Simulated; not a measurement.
# Collinear magnetic orders of 1 ML Fe on Ru(0001), fcc site, 1 substrate layers

Wanted: the moments of 1 ML Fe on Ru(0001), fcc site, 1 substrate layers and the energy of each order that was tried.

Main program and level: unnamed code; PBE; plane-wave spin-polarised DFT, collinear, PAW, relaxation of atoms; PAW set soft_1.

## (1) Starting point

The cell holds 2 atoms: 1 Ru and 1 Fe. Its edges and angles: a = 2.706 Å, b = 2.706 Å, c = 16.094 Å, α = 90.0°, β = 90.0°, γ = 120.0°. pseudomorphic film on a typed substrate lattice, hard-sphere layer spacings, unrelaxed, 14 A of vacuum. Vacuum lies along c.

## (2) Coarse relaxation

The atoms that the input leaves free are moved downhill until their forces fall under the threshold; the cell stays fixed.

File input.yaml:

```yaml
crystal:
  lattice:
    - [2.7058, 0.0, 0.0]
    - [-1.3529, 2.343292, 0.0]
    - [0.0, 0.0, 16.094468]
  atoms:
    - { symbol: Ru, position: [0.0, 0.0, 0.434932] }
    - { symbol: Fe, position: [0.666667, 0.333333, 0.565068], spin: 2.8 }
magnetization:
  spin_polarized: true
kpoints:
  mp_grid: { grid: [10, 10, 1] }
hamiltonian:
  xc: pbe
  pseudopotentials: { kind: paw, paw: { folder: soft_1 } }
scf:
  occupations: { method: fermi_dirac, width: 0.1 }
  lower_state_search: "off"
relax:
  adjacent_minimum: "off"
  f_tol: 0.05
  max_steps: 40
```

Launch:

```
dft run input.yaml --threads 4 --pin off --max-ram 8192MiB --backend cpu --events-out ev --progress --plain --runs-dir out
```

Numbers of over 12 decimals in the logs are rounded to 6 here.

Log:

```text
Warning: the atoms were moved onto the symmetric positions of the space group found under crystal.symmetry.tolerance 1.0e-5 (fractional; no operation is sought that the atoms, as they stand in a round, miss by more than twice it, and no atom is moved by as much as it), and the run uses the moved positions. Before a round's move an operation carried an atom to 1.35e-6 Å from where it should land, the largest such dist [...]
Engine: dft, aarch64-unknown-linux-gnu
Pseudopotentials: kind: paw
Pseudopotential: Ru, paw, valence charge 16, recommended cutoff 420 eV (normal), soft_1/Ru.paw
Pseudopotential: Fe, paw, valence charge 16, recommended cutoff 420 eV (normal), soft_1/Fe.paw
Functional definition: PBE
  parameter kappa = 0.804
  parameter beta = 0.066725
  exchange = pbe_x(kappa = kappa, mu = beta*pi^2/3)
  correlation = pbe_c(beta = beta)
Crystal: 2 atoms, lattice volume = 102.047 Å³
Basis set: ecut = 420 eV, 2027 PW (Γ), exchange–correlation on 40×40×216 points (8 copies of the dense FFT grid, shifted against one another)
Bands: 22, of which v1, the nominal top of the filled ones, is band 16 counted from 1 (15 counted from 0)
Symmetry: 6 space group operations
Space group: P3m1 (ITA 156), of the structure as read, at distance tolerance 4.7e-5 Å
Magnetic group: BNS 156.49 (UNI 1279), of the structure as read, at distance tolerance 4.7e-5 Å
k-points: 14 of 100 (time reversal used)
Non-local potential: Ru, projectors of the file, l = 0: 3, l = 1: 2, l = 2: 2, l = 3: 1
Non-local potential: Fe, projectors of the file, l = 0: 3, l = 1: 2, l = 2: 3, l = 3: 1
PAW form: soft (Blöchl's): semilocal exchange-correlation on the pseudo side does not see the compensation charge
PAW one-centre angular grid: Ru, 590 points (default); XC on 64 Gauss nodes
PAW one-centre angular grid: Fe, 590 points (default); XC on 64 Gauss nodes
Initial density: superposition of atomic densities (neutral atoms: chi_scale 0, normalization atom)
Starting moments: Σ|m| = 2.8 μB on 1 of 2 sites
Initial wavefunctions: pseudopotential atomic-orbital guess
Functional: x = pbe(κ = 0.804, μ = 0.219515), c = pbe(β = 0.066725)
SCF iter   1: F=—  HF=-10359.952981 eV  |F-HF|=—  |Δ(HF+E_count)|=         —  Δρ=1.23e-1 (↑5.03e-2 ↓1.23e-1)  dr2=8.13e1  dr2_m=2.11e0  M=1.504 μB ∫|m|=1.576 μB  β_m=0.30  ethr=3.10e-3  ⟨swp⟩=7.6  Hψ=3255  notcnv=0
preconditioner: auto → LDOS  [metal: Δε(μ)=0.099 eV  Ē_g=6.224 eV  σ=0.100 eV  W_gap=0.24  n_scr=10 (ndim 8)  ℏωp=14.7 eV  f_vac=0.619  D(μ)=2.37/eV (n_scr^D=10)]
spin=Collinear: LDOS preconditioning applied to the charge; magnetization (m = ρ↑ − ρ↓) channel mixes plain (no charge-response kernel on spin).
SCF iter   2: F=—  HF=-10357.763636 eV  |F-HF|=—  |Δ(HF+E_count)|=    2.19e0  Δρ=5.72e-2 (↑3.54e-2 ↓5.72e-2)  dr2=2.73e1  dr2_m=2.03e-1  M=1.824 μB ∫|m|=1.976 μB  β_m=0.30  ethr=3.10e-3  ⟨swp⟩=2.4  Hψ=1252  notcnv=0
SCF iter   3: F=—  HF=-10356.996838 eV  |F-HF|=—  |Δ(HF+E_count)|=   7.67e-1  Δρ=2.08e-2 (↑1.44e-2 ↓2.08e-2)  dr2=3.96e-1  dr2_m=1.92e-1  M=2.340 μB ∫|m|=2.603 μB  β_m=1.00  ethr=3.10e-3  ⟨swp⟩=2.9  Hψ=1131  notcnv=0
SCF iter   4: F=—  HF=-10356.998575 eV  |F-HF|=—  |Δ(HF+E_count)|=   1.74e-3  Δρ=7.55e-3 (↑7.55e-3 ↓4.69e-3)  dr2=3.64e-1  dr2_m=8.12e-3  M=2.249 μB ∫|m|=2.726 μB  β_m=1.00  ethr=1.24e-3  ⟨swp⟩=2.3  Hψ=1194  notcnv=0
SCF iter   5: F=—  HF=-10357.023112 eV  |F-HF|=—  |Δ(HF+E_count)|=   2.45e-2  Δρ=1.03e-2 (↑4.35e-3 ↓1.03e-2)  dr2=2.47e-1  dr2_m=4.10e-2  M=2.364 μB ∫|m|=2.926 μB  β_m=1.00  ethr=1.14e-3  ⟨swp⟩=2.0  Hψ=749  notcnv=0
SCF iter   6: F=—  HF=-10357.023760 eV  |F-HF|=—  |Δ(HF+E_count)|=   6.48e-4  Δρ=1.94e-3 (↑9.22e-4 ↓1.94e-3)  dr2=1.39e-2  dr2_m=1.39e-3  M=2.349 μB ∫|m|=2.976 μB  β_m=1.00  ethr=7.71e-4  ⟨swp⟩=2.2  Hψ=724  notcnv=0
SCF iter   7: F=—  HF=-10357.047182 eV  |F-HF|=—  |Δ(HF+E_count)|=   2.34e-2  Δρ=2.05e-3 (↑2.05e-3 ↓1.37e-3)  dr2=2.96e-2  dr2_m=2.95e-4  M=2.318 μB ∫|m|=2.993 μB  β_m=0.30  ethr=4.35e-5  ⟨swp⟩=2.0  Hψ=1033  notcnv=0
Mixer restart at iter 7: flushing history
spin-set hold released at iteration 7 (site moments contracting): the magnetisation degrees of freedom join the quasi-Newton model from the next iteration; the mixer history was flushed
SCF iter   8: F=—  HF=-10357.061850 eV  |F-HF|=—  |Δ(HF+E_count)|=   1.47e-2  Δρ=2.08e-3 (↑2.08e-3 ↓7.58e-4)  dr2=6.64e-3  dr2_m=1.64e-3  M=2.341 μB ∫|m|=3.029 μB  β_m=0.65  ethr=4.35e-5  ⟨swp⟩=1.1  Hψ=636  notcnv=0
SCF iter   9: F=—  HF=-10357.081142 eV  |F-HF|=—  |Δ(HF+E_count)|=   1.93e-2  Δρ=3.61e-3 (↑1.97e-3 ↓3.61e-3)  dr2=1.54e-2  dr2_m=7.05e-3  M=2.412 μB ∫|m|=3.139 μB  β_m=0.82  ethr=2.08e-5  ⟨swp⟩=2.1  Hψ=1175  notcnv=0
SCF iter  10: F=—  HF=-10357.084698 eV  |F-HF|=—  |Δ(HF+E_count)|=   3.56e-3  Δρ=1.78e-3 (↑1.29e-3 ↓1.78e-3)  dr2=1.19e-2  dr2_m=1.07e-3  M=2.445 μB ∫|m|=3.197 μB  β_m=0.65  ethr=2.08e-5  ⟨swp⟩=2.2  Hψ=986  notcnv=0
SCF iter  11: F=—  HF=-10357.083070 eV  |F-HF|=—  |Δ(HF+E_count)|=   1.63e-3  Δρ=5.01e-4 (↑5.01e-4 ↓2.94e-4)  dr2=4.25e-4  dr2_m=4.81e-5  M=2.444 μB ∫|m|=3.202 μB  β_m=0.63  ethr=2.08e-5  ⟨swp⟩=2.1  Hψ=990  notcnv=0
SCF iter  12: F=—  HF=-10357.083059 eV  |F-HF|=—  |Δ(HF+E_count)|=   1.11e-5  Δρ=3.45e-4 (↑2.52e-4 ↓3.45e-4)  dr2=2.87e-4  dr2_m=2.31e-5  M=2.438 μB ∫|m|=3.201 μB  β_m=0.59  ethr=1.33e-6  ⟨swp⟩=3.1  Hψ=1255  notcnv=0
SCF iter  13: F=—  HF=-10357.083063 eV  |F-HF|=—  |Δ(HF+E_count)|=   4.22e-6  Δρ=1.38e-4 (↑1.27e-4 ↓1.38e-4)  dr2=3.76e-5  dr2_m=1.04e-5  M=2.438 μB ∫|m|=3.204 μB  β_m=0.80  ethr=1.95e-7  ⟨swp⟩=3.7  Hψ=2176  notcnv=0
SCF iter  14: F=-10357.083050 eV  HF=-10357.083076 eV  |F-HF|=2.54e-5  |Δ(HF+E_count)|=   1.25e-5  Δρ=9.10e-5 (↑7.44e-5 ↓9.10e-5)  dr2=2.86e-5  dr2_m=3.31e-6  M=2.435 μB ∫|m|=3.206 μB  ethr=1.18e-7  ⟨swp⟩=4.0  Hψ=1850  notcnv=0
SCF 1 converged in 14 iterations: F = -10357.083050 eV  dr2 = 2.86e-5
[...]
relax step   1: F+E_penalty+E_count = -10357.08305012 eV  Δ(F+E_penalty+E_count) = +0.000e0 eV  max|allowed force component| = 8.804e-1 eV/Å  Δτ_max = 0.0000 Å  (14 SCF iters, dr2 threshold 6.25e-5 eV, accepted)
[...]
relax step   2: F+E_penalty+E_count = -10357.15906184 eV  Δ(F+E_penalty+E_count) = -7.601e-2 eV  max|allowed force component| = 2.913e-1 eV/Å  Δτ_max = 0.0627 Å  (7 SCF iters, dr2 threshold 4.84e-5 eV, accepted)
[...]
relax step   4: F+E_penalty+E_count = -10357.16600266 eV  Δ(F+E_penalty+E_count) = -4.713e-6 eV  max|allowed force component| = 2.584e-2 eV/Å  Δτ_max = 0.0000 Å  (5 SCF iters, accepted)
SCF converged after 5 iterations
Magnetization: 2.1386 μB (17.0693 up, 14.9307 down)
Absolute magnetization: 2.7891 μB (∫|ρ↑−ρ↓|, with the PAW one-centre terms)
Spin contamination: 0.3373 ħ² per cell (⟨S²⟩ above its minimum at these occupations)
Per-site moments (μB) at R_I (Å): [(-0.235020, 1.020612), (2.365060, 1.020612)]
Free energy (F): -10357.166003 eV
Harris-Foulkes:  -10357.166003 eV  (|F-HF|=3.73e-8)
Internal energy: -10357.063106 eV  (E = F + TS)
E sigma→0 (E₀):  -10357.114554 eV
Entropy (-TS):   -0.102897 eV (-51.449 meV/atom)
Fermi energy:    1.730050 eV
--- Per-component energies (eV) ---
  E_band       = -875.357683
  E_kinetic    = 784.928494
  E_local      = -27294.113710  (includes V_loc(G=0)·N_el)
  E_nonlocal   = 706.809957
  E_hartree    = 12946.451192
  E_xc         = -276.838349
  E_vxc        = -351.867933  (∫ρ·V_xc dr)
  E_paw        = -4885.140754  (= ΣΔE_a)
  E_vpaw       = -614.023562  (= ΣTr[D̂ρ^β])
  E_aug_tail   = -0.000310  (compensation charges beyond the density's cutoff)
  E_ewald      = 7660.840374
  E_smearing   = -0.102897  (= −TS)
  E_closure    = 0.000000  (closes the sum)
  Σ components = -10357.166003   (vs F -10357.166003, Δ=0.00e0)
--- Forces (eV/Å), atoms counted from 1 ---
  atom   1  Ru     0.00000000     0.00000000    -0.02593266
  atom   2  Fe     0.00000000     0.00000000     0.02575382
  max |Σ_I F_I| component: 1.79e-4 eV/Å
--- Relaxed structure (4 steps of the walk, 4 accepted, 0 SCFs on fresh bases) ---
  F+E_penalty+E_count = -10357.16600266 eV   max|allowed force component| = 2.584e-2 eV/Å
  atoms:
    - { symbol: Ru, position: [-1.6099217161913837e-17, -1.8503699430566205e-17, 0.440394] }
    - { symbol: Fe, position: [0.666667, 0.333333, 0.559606] }
```

Run time: 6.7 s. Hardware: 4 threads of Arm Neoverse V2, shared host; peak memory 0.41 GiB.

The steps of the relaxation:

```tsv
step	energy less that of the first step (eV)	largest force component (eV/Å)
1	0.0000	0.8804
2	-0.0760	0.2913
3	-0.0829	0.0256
4	-0.0830	0.0258
```

Forces are held to the 6 operations that the run works with; a distortion that breaks them can't arise in this run.

The atoms that moved most (Å):

```tsv
atom	dx	dy	dz	length
Ru1	0.000	0.000	0.088	0.088
Fe2	0.000	0.000	-0.088	0.088
```

Final coordinates:

```xyz
2
Lattice="2.7058 0.0000 0.0000 -1.3529 2.3433 0.0000 0.0000 0.0000 16.0945" Properties=species:S:1:pos:R:3
Ru    0.0000    0.0000    7.0879
Fe    1.3529    0.7811    9.0066
```

The relaxation ends 41 meV an atom lower, with a largest force component of 0.026 eV/Å.

## (3) Relaxing the structure

The relaxation goes on from the geometry reached so far.

input.yaml, the sections that differ from step 2:

```yaml
crystal:
  lattice:
    - [2.70580027, 0.0, 0.0]
    - [-1.35290013, 2.34329177, 0.0]
    - [0.0, 0.0, 16.094468]
  atoms:
    - { symbol: Ru, position: [0.0, 0.0, 0.44039368] }
    - { symbol: Fe, position: [0.66666667, 0.33333333, 0.55960632], spin: 2.8 }
kpoints:
  mp_grid: { grid: [14, 14, 1] }
relax:
  adjacent_minimum: "off"
  f_tol: 0.01
  max_steps: 60
# magnetization, hamiltonian, scf: as in step 2
```

Log:

```text
[...]
Crystal: 2 atoms, lattice volume = 102.047 Å³
Basis set: ecut = 420 eV, 2027 PW (Γ), exchange–correlation on 40×40×216 points (8 copies of the dense FFT grid, shifted against one another)
Bands: 22, of which v1, the nominal top of the filled ones, is band 16 counted from 1 (15 counted from 0)
[... 1 set-up line left out ...]
[...]
k-points: 24 of 196 (time reversal used)
[...]
Starting moments: Σ|m| = 2.8 μB on 1 of 2 sites
[...]
SCF iter   1: F=—  HF=-10360.162570 eV  |F-HF|=—  |Δ(HF+E_count)|=         —  Δρ=1.21e-1 (↑4.80e-2 ↓1.21e-1)  dr2=7.06e1  dr2_m=2.20e0  M=1.454 μB ∫|m|=1.529 μB  β_m=0.30  ethr=3.10e-3  ⟨swp⟩=7.9  Hψ=5881  notcnv=0
[...]
SCF iter  14: F=-10357.160356 eV  HF=-10357.160357 eV  |F-HF|=1.51e-6  |Δ(HF+E_count)|=   7.76e-7  Δρ=1.63e-5 (↑1.63e-5 ↓1.40e-5)  dr2=1.83e-6  dr2_m=6.68e-8  M=2.079 μB ∫|m|=2.805 μB  ethr=4.79e-9  ⟨swp⟩=3.0  Hψ=4077  notcnv=0
SCF 1 converged in 14 iterations: F = -10357.160356 eV  dr2 = 1.83e-6
[...]
relax step   1: F+E_penalty+E_count = -10357.16035595 eV  Δ(F+E_penalty+E_count) = +0.000e0 eV  max|allowed force component| = 1.485e-3 eV/Å  Δτ_max = 0.0000 Å  (14 SCF iters, dr2 threshold 2.50e-6 eV, accepted)
[...]
SCF 2 converged in 4 iterations: F = -10357.160357 eV  dr2 = 2.96e-8
relax step   2: F+E_penalty+E_count = -10357.16035738 eV  Δ(F+E_penalty+E_count) = -1.435e-6 eV  max|allowed force component| = 2.032e-3 eV/Å  Δτ_max = 0.0000 Å  (4 SCF iters, accepted)
SCF converged after 4 iterations
Magnetization: 2.0783 μB (17.0392 up, 14.9608 down)
Absolute magnetization: 2.8067 μB (∫|ρ↑−ρ↓|, with the PAW one-centre terms)
[...]
Per-site moments (μB) at R_I (Å): [(-0.268600, 1.020612), (2.351942, 1.020612)]
Free energy (F): -10357.160357 eV
[...]
Internal energy: -10357.055334 eV  (E = F + TS)
E sigma→0 (E₀):  -10357.107846 eV
Entropy (-TS):   -0.105023 eV (-52.512 meV/atom)
Fermi energy:    1.719274 eV
[...]
--- Forces (eV/Å), atoms counted from 1 ---
  atom   1  Ru    -0.00000000    -0.00000000    -0.00198404
  atom   2  Fe    -0.00000000     0.00000000     0.00207923
  max |Σ_I F_I| component: 9.52e-5 eV/Å
--- Relaxed structure (2 steps of the walk, 2 accepted, 0 SCFs on fresh bases) ---
  F+E_penalty+E_count = -10357.16035738 eV   max|allowed force component| = 2.032e-3 eV/Å
  atoms:
[...]
- { symbol: Fe, position: [0.666667, 0.333333, 0.559606] }
```

It took 5.2 s on 4 threads; peak memory 0.45 GiB.

No atom moved by 0.005 Å in the relaxation.

## (4) Order 1, typed as ferro +

The first start has every moment pointing the same way.

Changes to input.yaml since step 3:

```diff
@@ -17,6 +17,6 @@
   occupations: { method: fermi_dirac, width: 0.1 }
-  lower_state_search: "off"
-relax:
-  adjacent_minimum: "off"
-  f_tol: 0.01
-  max_steps: 60
+checkpoint:
+  write: ground.run
+  compress: false
+  write_wavefunctions: false
+  write_every: 100000
```

Log:

```text
[...]
Crystal: 2 atoms, lattice volume = 102.047 Å³
Basis set: ecut = 420 eV, 2027 PW (Γ)
Bands: 22, of which v1, the nominal top of the filled ones, is band 16 counted from 1 (15 counted from 0)
[... 1 set-up line left out ...]
[...]
k-points: 24 of 196 (time reversal used)
[...]
Starting moments: Σ|m| = 2.8 μB on 1 of 2 sites
[...]
SCF iter   1: F=—  HF=-10357.504534 eV  |F-HF|=—  |Δ(HF+E_count)|=         —  Δρ=3.25e-2 (↑3.25e-2 ↓3.25e-2)  dr2=7.69e0  dr2_m=3.05e-1  M=1.969 μB ∫|m|=2.329 μB  β_m=0.30  ethr=3.10e-3  ⟨swp⟩=7.9  Hψ=5869  notcnv=0
[...]
SCF iter  13: F=-10357.160352 eV  HF=-10357.160352 eV  |F-HF|=1.91e-9  |Δ(HF+E_count)|=   1.41e-8  Δρ=1.33e-6 (↑1.33e-6 ↓1.03e-6)  dr2=3.02e-9  dr2_m=5.77e-10  M=2.078 μB ∫|m|=2.805 μB  ethr=4.29e-11  ⟨swp⟩=1.1  Hψ=3251  notcnv=0
SCF 1 converged in 13 iterations: F = -10357.160352 eV  dr2 = 3.02e-9
[...]
SCF converged after 13 iterations
Magnetization: 2.0783 μB (17.0392 up, 14.9608 down)
Absolute magnetization: 2.8070 μB (∫|ρ↑−ρ↓|, with the PAW one-centre terms)
[...]
Per-site moments (μB) at R_I (Å): [(-0.268737, 1.020612), (2.352086, 1.020612)]
Free energy (F): -10357.160352 eV
[...]
Internal energy: -10357.055330 eV  (E = F + TS)
E sigma→0 (E₀):  -10357.107841 eV
Entropy (-TS):   -0.105023 eV (-52.511 meV/atom)
Fermi energy:    1.719314 eV
[...]
```

Elapsed: 3.9 s, on 4 threads; peak memory 0.43 GiB.

In the SCF lines HF is the Harris–Foulkes energy and dr2 the Hartree energy of the density residual, in eV; the loop may stop once dr2 is under the threshold and the program's other checks hold. Hψ counts applications of the Hamiltonian.

Site moment by atom:

```tsv
atom	site moment (μB)
Ru1	-0.27
Fe2	2.35
```

The run ends ferromagnetic, with moments up to 2.35 μB.

## (5) Run 2 (antiferro q=(0,1/2,0) +−)

Wavevectors q are in fractions of the reciprocal vectors of the first cell as typed.

Now an order with opposed moments, at the same cutoff and smearing.

The cell is doubled to 4 atoms to hold this order.

input.yaml, the sections that differ from step 4:

```yaml
crystal:
  lattice:
    - [2.70580027, 0.0, 0.0]
    - [-2.70580026, 4.68658354, 0.0]
    - [0.0, 0.0, 16.094468]
  atoms:
    - { symbol: Ru, position: [0.0, 0.0, 0.44039368] }
    - { symbol: Ru, position: [0.0, 0.5, 0.44039368] }
    - { symbol: Fe, position: [0.66666667, 0.166666665, 0.55960632], spin: 2.8 }
    - { symbol: Fe, position: [0.66666667, 0.666666665, 0.55960632], spin: -2.8 }
kpoints:
  mp_grid: { grid: [14, 7, 1] }
# magnetization, hamiltonian, scf, checkpoint: as in step 4
```

Log:

```text
[...]
Crystal: 4 atoms, lattice volume = 204.093 Å³
Basis set: ecut = 420 eV, 3995 PW (Γ)
Bands: 42, of which v1, the nominal top of the filled ones, is band 32 counted from 1 (31 counted from 0)
Symmetry: 2 space group operations
[...]
k-points: 32 of 98 (time reversal used)
[...]
Starting moments: Σ|m| = 5.6 μB on 2 of 4 sites
Starting magnetic order: antiferromagnet; a translation exchanges its spin sublattices: spin-degenerate at every k-point
[...]
SCF iter   1: F=—  HF=-20715.291706 eV  |F-HF|=—  |Δ(HF+E_count)|=         —  Δρ=2.78e-2 (↑2.78e-2 ↓2.78e-2)  dr2=1.23e1  dr2_m=1.86e-1  M=0.000 μB ∫|m|=5.138 μB  β_m=0.30  ethr=3.10e-3  ⟨swp⟩=10.2  Hψ=6872  notcnv=0  defer=1
[...]
SCF iter  12: F=-20714.489341 eV  HF=-20714.489341 eV  |F-HF|=3.42e-8  |Δ(HF+E_count)|=   2.36e-5  Δρ=3.32e-6 (↑3.32e-6 ↓3.32e-6)  dr2=4.30e-8  dr2_m=1.16e-8  M=0.000 μB ∫|m|=5.700 μB  ethr=1.30e-10  ⟨swp⟩=1.5  Hψ=4097  notcnv=0
SCF 1 converged in 12 iterations: F = -20714.489341 eV  dr2 = 4.30e-8
[...]
SCF converged after 12 iterations
Magnetization: 0.0000 μB (32.0000 up, 32.0000 down)
Absolute magnetization: 5.7234 μB (∫|ρ↑−ρ↓|, with the PAW one-centre terms)
[...]
Per-site moments (μB) at R_I (Å): [(0.021594, 1.020612), (-0.021594, 1.020612), (2.519655, 1.020612), (-2.519655, 1.020612)]
Free energy (F): -20714.489341 eV
[...]
Internal energy: -20714.301792 eV  (E = F + TS)
E sigma→0 (E₀):  -20714.395566 eV
Entropy (-TS):   -0.187549 eV (-46.887 meV/atom)
Fermi energy:    1.715925 eV
[...]
```

It took 8.9 s on 4 threads; peak memory 0.68 GiB.

Site moment by atom:

```tsv
atom	site moment (μB)
Ru1	0.02
Ru2	-0.02
Fe3	2.52
Fe4	-2.52
```

The run ends antiferromagnetic, with moments up to 2.52 μB, 42.2 meV an atom below the first run in free energy.

## (6) Energies of the orders

Lowest of the starts tried; no proof of the ground state. Ranking, by row:

```tsv
typed order	final state	order kept	energy over the lowest (meV an atom)	energy (meV a magnetic atom)	largest moment (μB)	net moment (μB a cell)	atoms
antiferro q=(0,1/2,0) +-	antiferromagnetic	yes	0	0	2.52	0	4
ferro +	ferromagnetic	yes	42.16	84.32	2.352	2.078	2
```

## (7) What came out

- lowest state found: antiferromagnetic (typed antiferro q=(0,1/2,0) +−)
- largest site moment in that state: 2.52 μB
- net moment a cell in that state: 0 μB
- next state: ferromagnetic, 84.3 meV a magnetic atom higher

**Reading.** Of the runs that finished, the antiferromagnetic state from the start «antiferro q=(0,1/2,0) +−» lies lowest, with moments up to 2.52 μB, 84 meV a magnetic atom below the next, a ferromagnetic state. A coupling run on the lowest state with moments reads a negative rotation (-130 meV a cell at q = (0.32, -0.45, 0.00) of its cell, a point of a coarse mesh), so another order, collinear or not, may lie lower; for orders in the ranking the self-consistent energies outweigh this reading.

To bear in mind: Only free energies at a smearing of 0.1 eV are compared; with states at the Fermi level the differences shift at zero width. Only the starts of this study were tried, which is no proof of the ground state: further patterns and wavevectors are not in the ranking.

[Logs and program files are shortened in this print: banners, set-up blocks, solver, clock and traceback lines can be left out without a mark of their own.]

[Logs are printed without paths, hosts, clocks, repeated set-up lines and the standing remarks that a program may print on its own settings, such as how far it seeks lower states.]

[Hosts, paths, dates, database ids (printed as entryN), source tags and the programs' standing remarks are cut or masked in the printed files.]

[Where a cell is said to come from a database of computed structures, the database is the Materials Project.]
